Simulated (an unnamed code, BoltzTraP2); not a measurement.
## Strain and the band edges of LiCuH2 (invented, CuAu-ordered zincblende type)

Aim: how do the band edges of LiCuH2 (invented, CuAu-ordered zincblende type) move and split under small strains? The cell was relaxed beforehand at this level; its volume lies 19.1 % under that of the starting entry.

Method: DFT LDA, scalar-relativistic, plane waves, PAW, in the unnamed code.

## (1) Starting point

Symmetry: P-4m2, No. 115, tetragonal system. The conventional cell has a = 2.761 Å, b = 2.761 Å, c = 4.107 Å, α = 90.00°, β = 90.00°, γ = 90.00°. Li has 4 H at 1.79 Å nearest. Nearest to Cu lie 4 H at 1.66 Å. Nearest to H lie 2 Cu at 1.66 Å and 2 Li at 1.79 Å. Farther neighbours are not listed.

## (2) Tighter thresholds

The runs that follow take small differences, which need a base closer to rest than an ordinary relaxation gives.

Input file input.yaml:

```yaml
crystal:
  lattice:
    - [2.7610139673, 0.0, 0.0]
    - [0.0, 2.7610139673, 0.0]
    - [0.0, 0.0, 4.1066581195]
  atoms:
    - { symbol: Li, position: [0.0, 0.0, 0.0] }
    - { symbol: Cu, position: [0.5, 0.5, 0.5] }
    - { symbol: H, position: [0.0, 0.5, 0.2757411594] }
    - { symbol: H, position: [0.5, 0.0, 0.7242588406] }
kpoints:
  mp_grid: { grid: [12, 12, 10] }
hamiltonian:
  xc: lda
scf:
  occupations: { method: gaussian, width: 0.01 }
output:
  forces: true
  stress: true
  eigenvalues: true
relax:
  adjacent_minimum: "off"
  f_tol: 0.001
  max_steps: 60
  cell: { stress_tol: 0.01 }
```

On the command line:

```sh
$ dft run input.yaml --threads 2 --pin off --max-ram 5120MiB --backend cpu --events-out ev --progress --plain --runs-dir out
```

Numbers of over 12 decimals in the logs are rounded to 6 here.

Output:

```text
Engine: dft, x86_64-unknown-linux-gnu
Pseudopotentials: kind: paw
Pseudopotential: Li, paw, valence charge 3, recommended cutoff 420 eV (normal), Li.paw
Pseudopotential: Cu, paw, valence charge 19, recommended cutoff 420 eV (normal), Cu.paw
Pseudopotential: H, paw, valence charge 1, recommended cutoff 420 eV (normal), H.paw
Functional definition: SPW92
  exchange = slater_x
  correlation = pw_c
[...]
F+E_penalty+E_count = -6789.37651917 eV   max|allowed force component| = 1.509e-5 eV/Å   (the final SCF, on the basis selected at the relaxed cell)
  cell:  # Å, volume = 31.3124 Å³
    - [2.760456, 0, 0]
    - [0, 2.760456, 0]
    - [-1.391057551271632e-19, 0, 4.109179]
  atoms:
    - { symbol: Li, position: [0, 0, 0] }
    - { symbol: Cu, position: [0.5, 0.5, 0.500000] }
    - { symbol: H, position: [0, 0.5, 0.275687] }
    - { symbol: H, position: [0.5, 0, 0.724313] }
[key lines of the parts left out:]
SCF converged after 9 iterations
Free energy (F): -6789.376519 eV
Fermi energy:    7.189043 eV
P = ⅓ Tr σ = -0.0006 GPa (-0.006 kbar)
```

Run time: 17 s. Hardware: 2 threads of Intel Xeon Platinum 8259CL at 2.50GHz (Skylake/Cascade Lake), shared host; peak memory 0.47 GiB.

Little changed from the start: no atom moved by 0.005 Å and no cell edge by 0.1 %.

This step gave:

```yaml
free_energy: -6789.3765 eV
pressure: -5.95e-4 GPa
energy_per_atom: -1697.3441 eV
volume_per_atom: 7.828 Å³
vbm_k: 0.25, 0.25, 0
cbm_k: 0, -0.5, -0.5
gap_on_the_ground_state_mesh: 0.1690 eV
direct_gap_on_the_ground_state_mesh: 1.757 eV
```

## (3) Effective masses

Central differences along 13 directions give the curvature at each extremum. Two step lengths are used, which the caption names.

Input file input.yaml:

```yaml
crystal:
  lattice:
    - [2.7604557179, 0.0, 0.0]
    - [0.0, 2.7604557179, 0.0]
    - [0.0, 0.0, 4.1091789571]
  atoms:
    - { symbol: Li, position: [0.0, 0.0, 0.0] }
    - { symbol: Cu, position: [0.5, 0.5, 0.5] }
    - { symbol: H, position: [0.0, 0.5, 0.2756865592] }
    - { symbol: H, position: [0.5, 0.0, 0.7243134408] }
kpoints:
  mp_grid: { grid: [12, 12, 10] }
hamiltonian:
  xc: lda
scf:
  occupations: { method: gaussian, width: 0.01 }
  n_extra_bands: 10
output:
  eigenvalues: true
  eigenstates:
    kpoints:
      - [0.0, -0.5, -0.5]
      - [0.003514721, -0.5, -0.5]
      - [0.0, -0.496485279, -0.5]
      - [0.0, -0.5, -0.494768031]
      - [0.002485283, -0.497514717, -0.5]
      - [0.002485283, -0.502485283, -0.5]
      - [0.002485283, -0.5, -0.496300439]
      - [0.002485283, -0.5, -0.503699561]
      [... 151 more points cut here ...]
checkpoint:
  read: start.run
  write: ck
  compress: false
  write_wavefunctions: false
  write_every: 100000
```

Output:

```text
[...]
Crystal: 4 atoms, lattice volume = 31.312 Å³
Basis set: ecut = 420 eV, 633 PW (Γ)
Bands: 22, of which v1, the nominal top of the filled ones, is band 12 counted from 1 (11 counted from 0)
Symmetry: 8 space group operations
[...]
k-points: 168 of 1440 (time reversal used)
[...]
--- Band table (eV; the first three rows and the last of 168) ---
  k-point 0: bands = [... 8 lower, 4.7109, 4.7109, 5.0194, 5.1130, 11.9924, 17.1261, 17.1427, 17.1427, ... 6 higher]
  k-point 1: bands = [... 8 lower, 4.7076, 4.7076, 4.9229, 5.1130, 12.2790, 17.1923, 17.2472, 17.2472, ... 6 higher]
  k-point 2: bands = [... 8 lower, 4.6990, 4.6990, 4.7066, 5.1132, 13.0382, 17.3536, 17.5585, 17.5585, ... 6 higher]
  k-point 167: bands = [... 8 lower, 4.8075, 5.3233, 6.5858, 6.5858, 11.6155, 11.6155, 11.9774, 12.5599, ... 6 higher]
[key lines of the parts left out:]
SCF converged after 6 iterations
Free energy (F): -6789.376519 eV
Fermi energy:    7.189043 eV
```

Run time: 7.7 s. Hardware: 2 threads; peak memory 0.46 GiB.

Numbers from this step:

* gap: 0.1184 eV
* least direct gap at the extrema: 1.986 eV

Principal masses from central differences at 0.008 and 0.03 1/Å; none where several bands meet, where no mass tensor could be fitted or where the gap at the point is too small for a parabola. Band extrema:

```csv
band,point,k1,k2,k3,valleys in the zone,degeneracy,E - E_VBM (eV),direct gap there (eV),m1 (m_e),m2 (m_e),m3 (m_e),DOS mass of one valley (m_e),conductivity mass (m_e),non-parabolicity (1/eV)
conduction,R,0,-0.5,-0.5,2,1,0.1184,1.986,0.171,0.541,1.78,0.549,0.364,-
valence,Γ-M 0.55,0.2755,0.2755,0,4,1,0,4.165,0.502,0.849,1.67,0.892,0.796,-
valence,"(0.39,0.39,-0.5)",0.392,0.392,-0.5,4,1,-0.2623,3.072,0.529,0.584,27.9,2.05,0.825,-
```

The refined gap is 0.118 eV, 51 meV under the value on the ground-state mesh, which misses an extremum.

## (4) Strained cell: uniform, +0.5 %

Uniform scaling of the cell gives the volume potentials and the stiffness against it.

The cell differs from the one that the last finished run ended in (a 2.760 → 2.774 Å, b 2.760 → 2.774 Å, c 4.109 → 4.130 Å).

Input file input.yaml:

```yaml
crystal:
  lattice:
    - [2.7742579965, 0.0, 0.0]
    - [0.0, 2.7742579965, 0.0]
    - [0.0, 0.0, 4.1297248518]
  atoms:
    - { symbol: Li, position: [0.0, 0.0, 0.0] }
    - { symbol: Cu, position: [0.5, 0.5, 0.5] }
    - { symbol: H, position: [0.0, 0.5, 0.2756865592] }
    - { symbol: H, position: [0.5, 0.0, 0.7243134408] }
kpoints:
  mp_grid: { grid: [10, 10, 8] }
hamiltonian:
  xc: lda
scf:
  occupations: { method: gaussian, width: 0.01 }
  n_extra_bands: 7
output:
  forces: true
  stress: true
  eigenvalues: true
  eigenstates:
    kpoints:
      - [0.0, 0.5, 0.5]
      - [0.5, 0.0, 0.5]
      - [-0.275484072, -0.275484072, 0.0]
      - [-0.275484072, 0.275484072, 0.0]
  write_potential: true
  volumetric_format: npy
relax:
  adjacent_minimum: "off"
  f_tol: 0.002
  max_steps: 30
```

Output:

```text
[...]
k-point 104: bands = [... 8 lower, 4.6666, 5.1686, 6.4146, 6.4146, 11.4349, 11.4349, 11.7960, 12.2824, ... 3 higher]
--- Relaxed structure (3 steps of the walk, 3 accepted, 0 SCFs on fresh bases) ---
  F+E_penalty+E_count = -6789.37526489 eV   max|allowed force component| = 4.772e-5 eV/Å
  atoms:
    - { symbol: Li, position: [0, 0.0, 0.0] }
    - { symbol: Cu, position: [0.5, 0.5, 0.500000] }
    - { symbol: H, position: [0, 0.5, 0.277439] }
    - { symbol: H, position: [0.5, 0.0, 0.722561] }
[key lines of the parts left out:]
SCF converged after 6 iterations
Free energy (F): -6789.375265 eV
Fermi energy:    7.021226 eV
P = ⅓ Tr σ = -0.9084 GPa (-9.084 kbar)
```

It took 11 s on 2 threads; peak memory 0.45 GiB; 22 s of CPU time.

Relaxation path:

```csv
step,energy less that of the first step (eV),largest force component (eV/Å)
1,0.0000,0.0415
2,-0.0002,0.0199
3,-0.0003,0.0000
```

The run keeps the 8 symmetry operations that it works with, so distortions that break them were not tested.

Final coordinates:

```xyz
4
Lattice="2.7743 0.0000 0.0000 0.0000 2.7743 0.0000 0.0000 0.0000 4.1297" Properties=species:S:1:pos:R:3 pbc="T T T"
Li    0.0000    0.0000    0.0000
Cu    1.3871    1.3871    2.0649
H     0.0000    1.3871    1.1457
H     1.3871    0.0000    2.9840
```

From the run's Fermi level; bands 1 to 12 are filled. Levels at the listed points:

```
     k1       k2   k3  band 10 (eV)  band 11 (eV)  band 12 (eV)  band 13 (eV)  band 14 (eV)  band 15 (eV)
      0      0.5  0.5        -2.398        -2.353        -1.863        0.0744          3.32         13.12
    0.5        0  0.5        -2.398        -2.353        -1.863        0.0744          3.32         13.12
-0.2755  -0.2755    0        -2.801        -2.486       -0.0299         4.112         5.277         7.133
-0.2755   0.2755    0        -2.801        -2.486       -0.0299         4.112         5.277         7.133
```

The pressure is -0.91 GPa.

From the first step to the last the energy fell by 0.000 eV, and the largest move was 0.007 Å (H4 and 1 other atom alike).

## (5) Strained cell: uniform, -0.5 %

The same strain reversed: the difference of the two runs gives the linear term.

The cell differs from the one that the last finished run ended in (a 2.774 → 2.747 Å, b 2.774 → 2.747 Å, c 4.130 → 4.089 Å).

input.yaml, as its differences from that of step 4:

```diff
@@ -2,5 +2,5 @@
   lattice:
-    - [2.7742579965, 0.0, 0.0]
-    - [0.0, 2.7742579965, 0.0]
-    - [0.0, 0.0, 4.1297248518]
+    - [2.7466534393, 0.0, 0.0]
+    - [0.0, 2.7466534393, 0.0]
+    - [0.0, 0.0, 4.0886330623]
   atoms:
```

Output:

```text
[...]
Crystal: 4 atoms, lattice volume = 30.845 Å³
Basis set: ecut = 420 eV, 617 PW (Γ)
Bands: 19, of which v1, the nominal top of the filled ones, is band 12 counted from 1 (11 counted from 0)
Symmetry: 8 space group operations
[...]
k-points: 105 of 800 (time reversal used)
[...]
k-point 104: bands = [... 8 lower, 4.9513, 5.4812, 6.7603, 6.7603, 11.7997, 11.7997, 12.1622, 12.8432, ... 3 higher]
--- Relaxed structure (3 steps of the walk, 3 accepted, 0 SCFs on fresh bases) ---
  F+E_penalty+E_count = -6789.37522162 eV   max|allowed force component| = 4.913e-5 eV/Å
  atoms:
    - { symbol: Li, position: [0, 0.0, 0] }
    - { symbol: Cu, position: [0.5, 0.5, 0.5] }
    - { symbol: H, position: [0, 0.5, 0.273972] }
    - { symbol: H, position: [0.5, 0.0, 0.726028] }
[key lines of the parts left out:]
SCF converged after 6 iterations
Free energy (F): -6789.375222 eV
Fermi energy:    7.366761 eV
P = ⅓ Tr σ = 0.9695 GPa (9.695 kbar)
```

Run time: 8.9 s. Hardware: 2 threads; peak memory 0.44 GiB.

The steps of the relaxation:

| step | energy less that of the first step (eV) | largest force component (eV/Å) |
| --- | --- | --- |
| 1 | 0.0000 | 0.0425 |
| 2 | -0.0002 | 0.0209 |
| 3 | -0.0003 | 0.0000 |

The run keeps the 8 symmetry operations that it works with, so distortions that break them were not tested.

Final coordinates:

```xyz
4
Lattice="2.7467 0.0000 0.0000 0.0000 2.7467 0.0000 0.0000 0.0000 4.0886" Properties=species:S:1:pos:R:3 pbc="T T T"
Li    0.0000    0.0000    0.0000
Cu    1.3733    1.3733    2.0443
H     0.0000    1.3733    1.1202
H     1.3733    0.0000    2.9685
```

From the run's Fermi level; bands 1 to 12 are filled. Levels at the listed points:

| k1 | k2 | k3 | band 10 (eV) | band 11 (eV) | band 12 (eV) | band 13 (eV) | band 14 (eV) | band 15 (eV) |
| --- | --- | --- | --- | --- | --- | --- | --- | --- |
| 0 | 0.5 | 0.5 | -2.457 | -2.43 | -1.948 | 0.0886 | 3.351 | 13.44 |
| 0.5 | 0 | 0.5 | -2.457 | -2.43 | -1.948 | 0.0886 | 3.351 | 13.44 |
| -0.2755 | -0.2755 | 0 | -2.881 | -2.552 | -0.0446 | 4.142 | 5.34 | 7.287 |
| -0.2755 | 0.2755 | 0 | -2.881 | -2.552 | -0.0446 | 4.142 | 5.34 | 7.287 |

The pressure is 0.97 GPa.

From the first step to the last the energy fell by 0.000 eV, and the largest move was 0.007 Å (H4 and 1 other atom alike).

## (6) Strained cell: along x, +0.5 %

A stretch along x gives the potentials and stresses for that axis.

The cell differs from the one that the last finished run ended in (a 2.747 → 2.774 Å, b 2.747 → 2.760 Å, c 4.089 → 4.109 Å).

input.yaml, as its differences from that of step 5:

```diff
@@ -2,5 +2,5 @@
   lattice:
-    - [2.7466534393, 0.0, 0.0]
-    - [0.0, 2.7466534393, 0.0]
-    - [0.0, 0.0, 4.0886330623]
+    - [2.7742579965, 0.0, 0.0]
+    - [0.0, 2.7604557179, 0.0]
+    - [0.0, 0.0, 4.1091789571]
   atoms:
```

Output:

```text
[...]
Crystal: 4 atoms, lattice volume = 31.469 Å³
Basis set: ecut = 420 eV, 649 PW (Γ)
Bands: 19, of which v1, the nominal top of the filled ones, is band 12 counted from 1 (11 counted from 0)
Symmetry: 4 space group operations
[...]
k-points: 180 of 800 (time reversal used)
[...]
k-point 179: bands = [... 8 lower, 4.7602, 5.2667, 6.5180, 6.5274, 11.5478, 11.5556, 11.9059, 12.4515, ... 3 higher]
--- Relaxed structure (3 steps of the walk, 3 accepted, 0 SCFs on fresh bases) ---
  F+E_penalty+E_count = -6789.37632656 eV   max|allowed force component| = 5.579e-4 eV/Å
  atoms:
    - { symbol: Li, position: [0.0, 0.0, -0.000448829] }
    - { symbol: Cu, position: [0.5, 0.5, 0.499585] }
    - { symbol: H, position: [0.0, 0.5, 0.276790] }
    - { symbol: H, position: [0.5, 0.0, 0.724074] }
[key lines of the parts left out:]
SCF converged after 6 iterations
Free energy (F): -6789.376327 eV
Fermi energy:    7.118047 eV
P = ⅓ Tr σ = -0.3062 GPa (-3.062 kbar)
```

Elapsed: 15 s, on 2 threads; peak memory 0.49 GiB; 29 s of CPU time.

No atom moved by 0.005 Å in the relaxation.

From the run's Fermi level; bands 1 to 12 are filled. Levels at the listed points:

```csv
k1,k2,k3,band 10 (eV),band 11 (eV),band 12 (eV),band 13 (eV),band 14 (eV),band 15 (eV)
0,0.5,0.5,-2.406,-2.349,-1.862,0.1151,3.357,13.28
0.5,0,0.5,-2.4,-2.376,-1.888,0.0656,3.34,13.27
-0.2755,-0.2755,0,-2.811,-2.494,-0.019,4.14,5.32,7.202
-0.2755,0.2755,0,-2.811,-2.494,-0.019,4.14,5.32,7.202
```

## (7) Strained cell: along x, -0.5 %

The opposite sign, so that central differences cancel the even orders.

The cell differs from the one that the last finished run ended in (a 2.774 → 2.747 Å).

input.yaml, as its differences from that of step 6:

```diff
@@ -2,3 +2,3 @@
   lattice:
-    - [2.7742579965, 0.0, 0.0]
+    - [2.7466534393, 0.0, 0.0]
     - [0.0, 2.7604557179, 0.0]
```

Output:

```text
[...]
Crystal: 4 atoms, lattice volume = 31.156 Å³
Basis set: ecut = 420 eV, 625 PW (Γ)
Bands: 19, of which v1, the nominal top of the filled ones, is band 12 counted from 1 (11 counted from 0)
Symmetry: 4 space group operations
[...]
k-points: 180 of 800 (time reversal used)
[...]
k-point 179: bands = [... 8 lower, 4.8553, 5.3804, 6.6447, 6.6540, 11.6763, 11.6841, 12.0499, 12.6700, ... 3 higher]
--- Relaxed structure (3 steps of the walk, 3 accepted, 0 SCFs on fresh bases) ---
  F+E_penalty+E_count = -6789.37630916 eV   max|allowed force component| = 5.085e-4 eV/Å
  atoms:
    - { symbol: Li, position: [0, 0, 0.000456541] }
    - { symbol: Cu, position: [0.500000, 0.5, 0.500416] }
    - { symbol: H, position: [0, 0.5, 0.274618] }
    - { symbol: H, position: [0.500000, 0, 0.724509] }
[key lines of the parts left out:]
SCF converged after 6 iterations
Free energy (F): -6789.376309 eV
Fermi energy:    7.242375 eV
P = ⅓ Tr σ = 0.3156 GPa (3.156 kbar)
```

It took 15 s on 2 threads; peak memory 0.49 GiB.

Hardly anything moved in the relaxation; the energy changed by under 0.2 meV an atom.

From the run's Fermi level; bands 1 to 12 are filled. Levels at the listed points:

```csv
k1,k2,k3,band 10 (eV),band 11 (eV),band 12 (eV),band 13 (eV),band 14 (eV),band 15 (eV)
0,0.5,0.5,-2.423,-2.409,-1.924,0.0715,3.339,13.3
0.5,0,0.5,-2.429,-2.382,-1.897,0.1218,3.355,13.31
-0.2755,-0.2755,0,-2.845,-2.519,-0.0309,4.139,5.322,7.244
-0.2755,0.2755,0,-2.845,-2.519,-0.0309,4.139,5.322,7.244
```

## (8) Strained cell: along z, +0.5 %

A stretch along z gives the potentials and stresses for that axis.

The cell differs from the one that the last finished run ended in (a 2.747 → 2.760 Å, c 4.109 → 4.130 Å).

input.yaml, as its differences from that of step 7:

```diff
@@ -2,5 +2,5 @@
   lattice:
-    - [2.7466534393, 0.0, 0.0]
+    - [2.7604557179, 0.0, 0.0]
     - [0.0, 2.7604557179, 0.0]
-    - [0.0, 0.0, 4.1091789571]
+    - [0.0, 0.0, 4.1297248518]
   atoms:
```

Output:

```text
[...]
Crystal: 4 atoms, lattice volume = 31.469 Å³
Basis set: ecut = 420 eV, 649 PW (Γ)
Bands: 19, of which v1, the nominal top of the filled ones, is band 12 counted from 1 (11 counted from 0)
Symmetry: 8 space group operations
[...]
k-points: 105 of 800 (time reversal used)
[...]
k-point 104: bands = [... 8 lower, 4.7606, 5.2808, 6.5398, 6.5398, 11.5621, 11.5621, 11.9385, 12.4985, ... 3 higher]
--- Relaxed structure (3 steps of the walk, 3 accepted, 0 SCFs on fresh bases) ---
  F+E_penalty+E_count = -6789.37637007 eV   max|allowed force component| = 8.621e-6 eV/Å
  atoms:
    - { symbol: Li, position: [0, 0.0, 0.0] }
    - { symbol: Cu, position: [0.5, 0.5, 0.5] }
    - { symbol: H, position: [0, 0.5, 0.276139] }
    - { symbol: H, position: [0.5, 0.0, 0.723861] }
[key lines of the parts left out:]
SCF converged after 6 iterations
Free energy (F): -6789.376370 eV
Fermi energy:    7.144154 eV
P = ⅓ Tr σ = -0.3124 GPa (-3.124 kbar)
```

Wall time 11 s (2 threads); peak memory 0.44 GiB; 21 s of CPU time.

From the run's Fermi level; bands 1 to 12 are filled. Levels at the listed points:

| k1 | k2 | k3 | band 10 (eV) | band 11 (eV) | band 12 (eV) | band 13 (eV) | band 14 (eV) | band 15 (eV) |
| --- | --- | --- | --- | --- | --- | --- | --- | --- |
| 0 | 0.5 | 0.5 | -2.421 | -2.385 | -1.898 | 0.0803 | 3.318 | 13.15 |
| 0.5 | 0 | 0.5 | -2.421 | -2.385 | -1.898 | 0.0803 | 3.318 | 13.15 |
| -0.2755 | -0.2755 | 0 | -2.834 | -2.512 | -0.0418 | 4.111 | 5.279 | 7.176 |
| -0.2755 | 0.2755 | 0 | -2.834 | -2.512 | -0.0418 | 4.111 | 5.279 | 7.176 |

(Continued in part 2 of 2.)

[Launcher and loader lines and one remark on files are left out of these logs.]

[Logs are printed without paths, hosts, clocks, repeated set-up lines and the standing remarks that a program may print on its own settings, such as how far it seeks lower states.]

[Hosts, paths, dates, database ids (printed as entryN), source tags and the programs' standing remarks are cut or masked in the printed files.]
